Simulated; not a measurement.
**The 1T-TaS2 bilayer (AA) between two gates**

Wanted: Fermi level and gate voltage of the 1T-TaS2 bilayer (AA) as it is charged.

Main program and level: unnamed code; plane-wave DFT, PBEsol-D3(BJ), built-in PAW, in the first sound run; inputs show where later runs differ.

Most raw output is cut from this account.

### 1. The structure

The cell holds 6 atoms: 4 S and 2 Ta. Its edges and angles: a = 3.340 Å, b = 3.340 Å, c = 50.976 Å, α = 90.0°, β = 90.0°, γ = 120.0°. Regions: layer 1: 1T-TaS2, 3 atoms (2 S and 1 Ta); layer 2: 1T-TaS2, 3 atoms (2 S and 1 Ta). Vacuum lies along c.

### 2. Relaxation

The starting cell is a guess, so the in-plane lattice and the atoms are relaxed first, with the slab cut off from its images along the normal.

input.yaml reads:

```yaml
crystal:
  lattice:
    - [3.34, 0.0, 0.0]
    - [-1.67, 2.8925248486, 0.0]
    - [0.0, 0.0, 50.9759204895]
  atoms:
    - { symbol: S, position: [0.6666666667, 0.3333333333, 0.4021506586] }
    - { symbol: Ta, position: [0.0, 0.0, 0.4363625004], spin: 1.0 }
    - { symbol: S, position: [0.3333333333, 0.6666666667, 0.4705743421] }
    - { symbol: S, position: [0.6666666667, 0.3333333333, 0.5294256579] }
    - { symbol: Ta, position: [0.0, 0.0, 0.5636374996], spin: 1.0 }
    - { symbol: S, position: [0.3333333333, 0.6666666667, 0.5978493414] }
  periodic: [true, true, false]
magnetization:
  spin_polarized: true
kpoints:
  mp_grid: { grid: [12, 12, 1] }
hamiltonian:
  xc: pbesol
  dispersion: d3bj
scf:
  occupations: { method: fermi_dirac, width: 0.05 }
  convergence: { dr2_threshold: 1.0e-09 }
relax:
  f_tol: 0.004
  max_steps: 90
  cell: {}
output:
  write_potential: true
  write_density: true
  volumetric_format: npy
```

The run is started by

```sh
> dft run input.yaml --threads 4 --pin off --max-ram 12288MiB --backend cpu --events-out ev --progress --plain --runs-dir out
```

It took 1.9 min on 4 threads of Arm Neoverse V1, shared host; peak memory 1.2 GiB; 7.4 min of CPU time.

The steps of the relaxation:

```csv
step,energy less that of the first step (eV),largest force component (eV/Å),volume (Å³)
1,0.0000,2.7613,492.48
2,-1.3072,0.3433,483.01
3,-1.4055,0.1285,475.95
4,-1.4731,0.1102,476.32
5,-1.4621,0.1309,476.24
6,-1.4802,0.0188,477.93
7,-1.4804,0.0167,477.14
8,-1.4804,0.0007,477.23
9*,-1.4799,0.0007,477.23
```

Relaxation steps marked * repeat the geometry before them on a plane-wave basis chosen anew for their cell, so energy and pressure can jump there. Relaxation step 5 was tried and not accepted.

The run keeps the 12 symmetry operations that it works with, so distortions that break them were not tested.

```csv
cell as run,before,after,change
a (Å),3.340,3.288,-1.6 %
b (Å),3.340,3.288,-1.6 %
```

The atoms that moved most (Å, along periodic axes as changes of fractional coordinates times the final cell, across vacuum about the mean position):

```csv
atom,dx,dy,dz,length
S6,0.000,0.000,-0.639,0.639
S1,0.000,0.000,0.639,0.639
Ta2,0.000,0.000,0.447,0.447
Ta5,0.000,0.000,-0.447,0.447
S4,0.000,0.000,-0.244,0.244
S3,0.000,0.000,0.244,0.244
```

Final coordinates:

```xyz
6
Lattice="3.2879 0.0000 0.0000 -1.6439 2.8474 0.0000 0.0000 0.0000 50.9759" Properties=species:S:1:pos:R:3
S     1.6439    0.9491   21.1389
Ta    0.0000    0.0000   22.6906
S     0.0000    1.8983   24.2316
S     1.6439    0.9491   26.7444
Ta    0.0000    0.0000   28.2853
S     0.0000    1.8983   29.8370
```

Numbers from this step:

* energy at zero smearing: -23160.9627 eV

The lattice constant a goes from 3.340 to 3.288 Å.

### 3. Gated layer, added electrons 0, start network

The slab is cut off from its images along the normal. A charged sheet stands for each gate, the layer takes the opposite charge, and a barrier ahead of the sheet keeps electrons from leaking to it. The uncharged case sets the zero; a dense mesh is needed because few carriers fill a small part of the zone.

The cell differs from the one that the last finished run ended in (c 50.976 → 48.698 Å).

input.yaml reads:

```yaml
crystal:
  lattice:
    - [3.2878812659, 0.0, 0.0]
    - [-1.643940633, 2.8473887009, 0.0]
    - [0.0, 0.0, 48.6981650541]
  atoms:
    - { symbol: S, position: [0.6666666667, 0.3333333333, 0.4106930924] }
    - { symbol: Ta, position: [0.0, 0.0, 0.4425566026] }
    - { symbol: S, position: [0.3333333333, 0.6666666667, 0.4742000702] }
    - { symbol: S, position: [0.6666666667, 0.3333333333, 0.5257999298] }
    - { symbol: Ta, position: [0.0, 0.0, 0.5574433974] }
    - { symbol: S, position: [0.3333333333, 0.6666666667, 0.5893069076] }
  periodic: [true, true, false]
  symmetry: { detect: true }
kpoints:
  mp_grid: { grid: [48, 48, 1] }
  band_path:
    path: [[0, 0, 0], [0.5, 0, 0], [0.33333333, 0.33333333, 0], [0, 0, 0]]
    npoints: 16
hamiltonian:
  xc: pbesol
  dispersion: d3bj
scf:
  occupations: { method: fermi_dirac, width: 0.02585 }
  convergence: { dr2_threshold: 1.0e-10 }
output:
  forces: true
  eigenvalues: true
  dos: { projected: true, e_range: [-3, 3], de: 0.01 }
  write_potential: true
  write_density: true
  volumetric_format: npy
  elf: true
external_charges:
  - { charge: 0, barrier: 10, axis: 3, height: 32.198, sigma: 0.25 }
  - { charge: 0, barrier: 10, axis: 3, height: 16.5, sigma: 0.25 }
```

It took 2.1 min on 4 threads; peak memory 2.4 GiB.

This step gave:

```
energy at zero smearing                                                             : -23160.9597 eV
potential beyond the upper barrier and gate, less the barrier, from the Fermi level : 5.136 eV
```

Running mean over a fixed 2.6 Å (it still follows the layers) of the planar mean; beyond a gate it holds the 10 eV model barrier. Table of electron's electrostatic potential energy less the Fermi level by z:

z (Å), electron's electrostatic potential energy less the Fermi level (eV) and a bar from the least value:
```
        4       15.1 ##############################
        5       15.1 ##############################
        6       15.1 ##############################
        7       15.1 ##############################
        8       15.1 ##############################
        9       15.1 ##############################
       10       15.1 ##############################
       11       15.1 ##############################
       12       15.1 ##############################
       13       15.1 ##############################
       14       15.1 ##############################
       15       15.0 ##############################
       16       12.1 ##########################
       17        8.2 ######################
       18        4.6 ##################
       19        0.3 #############
       20       -5.1 #######
       21      -10.7 
       22      -10.8 
       23       -6.1 #####
       24       -2.1 ##########
       25       -2.5 ##########
       26       -8.4 ###
       27      -10.8 
       28      -10.0 #
       29       -3.1 #########
       30        1.9 ###############
       31        5.5 ###################
       32        9.4 #######################
       33       13.2 ############################
       34       15.1 ##############################
       35       15.1 ##############################
       36       15.1 ##############################
       37       15.1 ##############################
       38       15.1 ##############################
       39       15.1 ##############################
       40       15.1 ##############################
       41       15.1 ##############################
       42       15.1 ##############################
       43       15.1 ##############################
       44       15.1 ##############################
```

The density of states has structure finer than the step of the table below, so its rows give means over 0.1 eV, whole bins alone (the curve runs from -3 to 2 eV). Peaks (eV: height): -2.40: 10.5, -2.04: 4.61, -1.76: 4.11, 0.12: 4.53, 0.37: 3.74, 0.87: 5.29.

The density of states by energy, zero at the Fermi level; means over each step:

energy (eV), density of states (states/eV a cell) and a bar from the least value:
```
     -2.9        4.2 ###############
     -2.8        3.8 #############
     -2.7        3.9 #############
     -2.6        4.5 ################
     -2.5        4.6 ################
     -2.4        7.5 ##############################
     -2.3        3.3 ###########
     -2.2        3.4 ###########
     -2.1        3.8 #############
     -2.0        3.8 #############
     -1.9        2.7 ########
     -1.8        3.6 ############
     -1.7        2.5 #######
     -1.6        2.1 #####
     -1.5        1.5 ##
     -1.4        1.0 
     -1.3        1.0 
     -1.2        1.1 
     -1.1        1.1 
     -1.0        1.4 ##
     -0.9        1.6 ###
     -0.8        1.7 ###
     -0.7        1.8 ####
     -0.6        1.8 ####
     -0.5        1.8 ####
     -0.4        1.9 ####
     -0.3        2.0 #####
     -0.2        2.2 #####
     -0.1        2.4 #######
      0.0        3.0 #########
      0.1        3.6 ############
      0.2        2.3 ######
      0.3        3.1 #########
      0.4        3.0 #########
      0.5        1.7 ###
      0.6        1.7 ###
      0.7        1.6 ###
      0.8        2.8 ########
      0.9        3.5 ############
      1.0        3.0 #########
      1.1        2.9 #########
      1.2        2.9 #########
      1.3        3.0 #########
      1.4        3.0 #########
      1.5        2.9 #########
      1.6        3.0 #########
      1.7        2.8 ########
      1.8        2.9 #########
      1.9        2.9 #########
```

Projected DOS per atom over height of the atomic layer and energy from the Fermi level. Layers: S Ta S S Ta S from below.

Values in states/eV, 22 rows by 6 columns, each cell a mean:
```
0.21 1.01 0.18 0.18 1.01 0.21
0.23 0.97 0.21 0.21 0.97 0.23
0.24 0.95 0.24 0.24 0.95 0.24
0.24 0.91 0.25 0.25 0.91 0.24
0.30 0.95 0.29 0.29 0.95 0.30
0.22 0.68 0.20 0.20 0.68 0.22
0.15 0.63 0.14 0.14 0.63 0.15
0.19 0.99 0.21 0.21 0.99 0.19
0.26 1.07 0.23 0.23 1.07 0.26
0.20 0.72 0.19 0.19 0.72 0.20
0.18 0.58 0.18 0.18 0.58 0.18
0.19 0.49 0.19 0.19 0.49 0.19
0.19 0.43 0.20 0.20 0.43 0.19
0.16 0.27 0.14 0.14 0.27 0.16
0.17 0.18 0.14 0.14 0.18 0.17
0.39 0.15 0.30 0.30 0.15 0.39
0.64 0.24 0.57 0.57 0.24 0.64
0.74 0.29 0.64 0.64 0.29 0.74
0.76 0.27 0.66 0.66 0.27 0.76
1.26 0.41 1.10 1.10 0.41 1.26
0.88 0.36 0.78 0.78 0.36 0.88
0.89 0.37 0.77 0.77 0.37 0.89
```
Columns: height of the atomic layer (Å) from 20 to 28.7 (not evenly spaced); rows upwards: energy from the Fermi level (eV) from -2.98 to 1.97.

Electronic bands along the path, in eV, zero at the Fermi level:

```csv
point,band 21,band 22,band 23,band 24,band 25,band 26,band 27,band 28
Γ,-0.62,-0.62,-0.45,-0.45,0.10,0.21,0.21,0.24
halfway,-2.48,-1.96,-1.81,-1.76,-0.66,-0.41,1.46,1.76
M,-3.29,-2.39,-1.97,-1.65,-1.36,-1.03,2.86,2.87
halfway,-3.71,-3.35,-3.03,-2.70,-0.11,0.34,2.32,2.51
K,-3.72,-3.54,-3.54,-3.26,1.41,1.41,1.67,1.71
halfway,-3.16,-3.15,-2.18,-1.92,0.17,0.40,0.78,1.11
Γ,-0.62,-0.62,-0.45,-0.45,0.10,0.21,0.21,0.24
```

Electrostatic potential energy in the ca plane at fractional y = 0.000, with atoms of Ta within 0.2 Å of it. With pseudopotentials it is smooth inside the atoms' cores, unlike the true potential.

Ten even steps from '0' (-71 eV) to '9' (10 eV), each cell a mean:
```
99999999999888888888864000478888888875100267
99999999999888888888875323578888888876423577
99999999999888888888777666777888888777666777
99999999999888888887777777777788887777777777
99999999999888888887778878777788887777877877
99999999999888888887777777777788888777777777
99999999999888888888876545678888888877544678
99999999999888888888874102478888888876301367
99999999999888888888863000368888888875100257
```
Columns run along c (16.0 Å, from fractional 0.26 to 0.59 of the cell; values clipped at the 3rd and 97th percentile), rows up along a (3.3 Å). Atoms in or near the plane, at fractional coordinates: Ta at (0.44, 0.00), Ta at (0.56, 0.00).

ELF in the ca plane at fractional y = 0.000, with atoms of Ta within 0.2 Å of it. It is the smooth field of the valence electrons, not physical close to the nuclei.

Values, 5 rows by 16 columns, each cell a mean:
```
0.00 0.00 0.00 0.00 0.00 0.01 0.11 0.24 0.54 0.48 0.24 0.05 0.17 0.33 0.58 0.33
0.00 0.00 0.00 0.00 0.00 0.09 0.49 0.65 0.29 0.35 0.66 0.21 0.54 0.51 0.26 0.51
0.00 0.00 0.00 0.00 0.01 0.17 0.67 0.76 0.39 0.49 0.76 0.29 0.66 0.67 0.29 0.67
0.00 0.00 0.00 0.00 0.00 0.05 0.36 0.53 0.35 0.35 0.54 0.15 0.43 0.42 0.39 0.42
0.00 0.00 0.00 0.00 0.00 0.00 0.06 0.18 0.50 0.48 0.17 0.03 0.12 0.34 0.47 0.35
```
Columns run along c (16.0 Å, from fractional 0.26 to 0.59 of the cell), rows up along a (3.3 Å). Atoms in or near the plane, at fractional coordinates: Ta at (0.44, 0.00), Ta at (0.56, 0.00).

Valence density in the ca plane at fractional y = 0.000, with atoms of Ta within 0.2 Å of it. It is the smooth field of the valence electrons, not physical close to the nuclei.

Ten steps, logarithmic in the rise over the least value, from '0' (0.0 e/Å³) to '9' (4.3 e/Å³), each cell a mean:
```
00000000000000000112358999843211112346999963
00000000000000000123446898644321123345798754
00000000000000001234445565544432234444555544
00000000000000001245554444455543234555444455
00000000000000001245554434455543234555434455
00000000000000001234554444455432234554444455
00000000000000000133445777544322123445677654
00000000000000000123347999743221112346899854
00000000000000000012358999853211112347999963
```
Columns run along c (16.0 Å, from fractional 0.26 to 0.59 of the cell), rows up along a (3.3 Å). Atoms in or near the plane, at fractional coordinates: Ta at (0.44, 0.00), Ta at (0.56, 0.00).

There is no gap.

### 4. Gated layer, added electrons 1×10¹³ per cm²

input.yaml, as its differences from that of step 3:

```diff
@@ -14,2 +14,3 @@
   symmetry: { detect: true }
+total_charge: -0.009362
 kpoints:
@@ -28,3 +29,2 @@
   eigenvalues: true
-  dos: { projected: true, e_range: [-3, 3], de: 0.01 }
   write_potential: true
@@ -32,5 +32,6 @@
   volumetric_format: npy
-  elf: true
 external_charges:
   - { charge: 0, barrier: 10, axis: 3, height: 32.198, sigma: 0.25 }
+  - { charge: 0.004681, axis: 3, height: 33.698, sigma: 0.5 }
   - { charge: 0, barrier: 10, axis: 3, height: 16.5, sigma: 0.25 }
+  - { charge: 0.004681, axis: 3, height: 15.0, sigma: 0.5 }
```

The job ended after 2.3 min (4 threads; peak memory 2.4 GiB; 9.3 min of CPU time).

Numbers from this step:

- energy at zero smearing: -23161.0061 eV
- potential beyond the upper barrier and gate, less the barrier, from the Fermi level: 4.772 eV

Electronic bands along the path, in eV, zero at the Fermi level:

```csv
point,band 21,band 22,band 23,band 24,band 25,band 26,band 27,band 28
Γ,-0.63,-0.63,-0.45,-0.45,0.09,0.21,0.21,0.24
halfway,-2.49,-1.97,-1.82,-1.76,-0.66,-0.42,1.45,1.76
M,-3.30,-2.39,-1.97,-1.65,-1.36,-1.03,2.86,2.87
halfway,-3.71,-3.35,-3.04,-2.70,-0.11,0.34,2.32,2.51
K,-3.72,-3.55,-3.55,-3.26,1.41,1.41,1.67,1.71
halfway,-3.17,-3.15,-2.19,-1.92,0.17,0.39,0.78,1.11
Γ,-0.63,-0.63,-0.45,-0.45,0.09,0.21,0.21,0.24
```

Against the uncharged case this takes +0.36 V.

### 5. Gated layer, added electrons -1×10¹³ per cm²

input.yaml, as its differences from that of step 4:

```diff
@@ -14,3 +14,3 @@
   symmetry: { detect: true }
-total_charge: -0.009362
+total_charge: 0.009362
 kpoints:
@@ -34,4 +34,4 @@
   - { charge: 0, barrier: 10, axis: 3, height: 32.198, sigma: 0.25 }
-  - { charge: 0.004681, axis: 3, height: 33.698, sigma: 0.5 }
+  - { charge: -0.004681, axis: 3, height: 33.698, sigma: 0.5 }
   - { charge: 0, barrier: 10, axis: 3, height: 16.5, sigma: 0.25 }
-  - { charge: 0.004681, axis: 3, height: 15.0, sigma: 0.5 }
+  - { charge: -0.004681, axis: 3, height: 15.0, sigma: 0.5 }
```

Run time: 2.4 min. Hardware: 4 threads; peak memory 2.3 GiB; 9.4 min of CPU time.

Against the uncharged case this takes -0.37 V.

### 6. Gated layer, added electrons 3×10¹³ per cm²

input.yaml, as its differences from that of step 5:

```diff
@@ -14,3 +14,3 @@
   symmetry: { detect: true }
-total_charge: 0.009362
+total_charge: -0.028086
 kpoints:
@@ -34,4 +34,4 @@
   - { charge: 0, barrier: 10, axis: 3, height: 32.198, sigma: 0.25 }
-  - { charge: -0.004681, axis: 3, height: 33.698, sigma: 0.5 }
+  - { charge: 0.014043, axis: 3, height: 33.698, sigma: 0.5 }
   - { charge: 0, barrier: 10, axis: 3, height: 16.5, sigma: 0.25 }
-  - { charge: -0.004681, axis: 3, height: 15.0, sigma: 0.5 }
+  - { charge: 0.014043, axis: 3, height: 15.0, sigma: 0.5 }
```

The job ended after 2.4 min (4 threads; peak memory 2.4 GiB).

Against the uncharged case this takes +1.09 V.

### 7. Gated layer, added electrons -3×10¹³ per cm²

input.yaml, as its differences from that of step 6:

```diff
@@ -14,3 +14,3 @@
   symmetry: { detect: true }
-total_charge: -0.028086
+total_charge: 0.028086
 kpoints:
@@ -34,4 +34,4 @@
   - { charge: 0, barrier: 10, axis: 3, height: 32.198, sigma: 0.25 }
-  - { charge: 0.014043, axis: 3, height: 33.698, sigma: 0.5 }
+  - { charge: -0.014043, axis: 3, height: 33.698, sigma: 0.5 }
   - { charge: 0, barrier: 10, axis: 3, height: 16.5, sigma: 0.25 }
-  - { charge: 0.014043, axis: 3, height: 15.0, sigma: 0.5 }
+  - { charge: -0.014043, axis: 3, height: 15.0, sigma: 0.5 }
```

Elapsed: 2.4 min, on 4 threads; peak memory 2.3 GiB.

Against the uncharged case this takes -1.10 V.

### 8. Gated layer, added electrons 10×10¹³ per cm²

input.yaml, the sections that differ from step 7:

```yaml
total_charge: -0.093618
output:
  forces: true
  eigenvalues: true
  dos: { projected: true, e_range: [-3, 3], de: 0.01 }
  write_potential: true
  write_density: true
  volumetric_format: npy
  elf: true
external_charges:
  - { charge: 0, barrier: 10, axis: 3, height: 32.198, sigma: 0.25 }
  - { charge: 0.046809, axis: 3, height: 33.698, sigma: 0.5 }
  - { charge: 0, barrier: 10, axis: 3, height: 16.5, sigma: 0.25 }
  - { charge: 0.046809, axis: 3, height: 15.0, sigma: 0.5 }
# crystal, kpoints, hamiltonian, scf: as in step 7
```

The job ended after 2.5 min (4 threads; peak memory 2.4 GiB; 9.9 min of CPU time).

Running mean over a fixed 2.6 Å (it still follows the layers) of the planar mean; beyond a gate it holds the 10 eV model barrier. Electron's electrostatic potential energy less the Fermi level against z:

```csv
z (Å),electron's electrostatic potential energy less the Fermi level (eV)
4,11.5
5,11.5
6,11.5
7,11.5
8,11.5
9,11.5
10,11.5
11,11.5
12,11.5
13,11.5
14,11.6
15,11.8
16,9.44
17,6.37
18,3.67
19,-0.0343
20,-5.23
21,-10.7
22,-10.8
23,-6.09
24,-2.09
25,-2.50
26,-8.42
27,-10.8
28,-10.1
29,-3.27
30,1.33
31,4.29
32,7.30
33,10.4
34,11.7
35,11.6
36,11.5
37,11.5
38,11.5
39,11.5
40,11.5
41,11.5
42,11.5
43,11.5
44,11.5
```

Against the uncharged case this takes +3.60 V.

### 9. Gated layer, added electrons -10×10¹³ per cm²

input.yaml, as its differences from that of step 8:

```diff
@@ -14,3 +14,3 @@
   symmetry: { detect: true }
-total_charge: -0.093618
+total_charge: 0.093618
 kpoints:
@@ -36,4 +36,4 @@
   - { charge: 0, barrier: 10, axis: 3, height: 32.198, sigma: 0.25 }
-  - { charge: 0.046809, axis: 3, height: 33.698, sigma: 0.5 }
+  - { charge: -0.046809, axis: 3, height: 33.698, sigma: 0.5 }
   - { charge: 0, barrier: 10, axis: 3, height: 16.5, sigma: 0.25 }
-  - { charge: 0.046809, axis: 3, height: 15.0, sigma: 0.5 }
+  - { charge: -0.046809, axis: 3, height: 15.0, sigma: 0.5 }
```

Wall time 2.6 min (4 threads); peak memory 2.3 GiB; 10 min of CPU time.

Against the uncharged case this takes -3.68 V.

[end of part 1 of 2]

[Logs are printed without paths, hosts, clocks, repeated set-up lines and the standing remarks that a program may print on its own settings, such as how far it seeks lower states.]

[Hosts, paths, dates, database ids (printed as entryN), source tags and the programs' standing remarks are cut or masked in the printed files.]

[Maps of the electrostatic potential energy from the program leave out the sawtooth potential of an applied field or a dipole correction, so their vacuum need not be flat; planar profiles and work functions include it.]
